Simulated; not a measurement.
Records of electronic-structure calculations.

```
LiZrAgN2 (built on the sites of a database entry of Li2ZrN2): the cell at rest
1.0
     3.30319    0.00000    0.00000
    -1.65159    2.86065    0.00000
     0.00000    0.00000    6.21776
Li Ag Zr N
1 1 1 2
Direct
  0.66667 0.33333 0.33120
  0.33333 0.66667 0.59660
  0.00000 0.00000 0.00770
  0.66667 0.33333 0.84613
  0.33333 0.66667 0.21838
# method: DFT PBE+D3(BJ), scalar-relativistic, plane waves, PAW
# program: unnamed code
# settings of one run: cutoff 420 eV, 9×9×4 k-mesh, fixed occupations
# cost: 4 runs, 20 s in all on 8 threads of Arm Neoverse V2, shared host (the runs of this entry)
# notes: The structure was built from a prototype and need not be the compound’s stable phase. The starting cell was built on a prototype and not taken from a measurement, so the phase need not exist.
# space group after relaxation (within 0.01 Å): P3m1
# lattice constant a: 3.303 Å
# lattice constant b: 3.303 Å
# lattice constant c: 6.218 Å
# volume per atom: 11.8 Å³
# gap on the k-mesh: 0.746 eV
```

[Logs are printed without paths, hosts, clocks, repeated set-up lines and the standing remarks that a program may print on its own settings, such as how far it seeks lower states.]

[Hosts, paths, dates, database ids (printed as entryN), source tags and the programs' standing remarks are cut or masked in the printed files.]
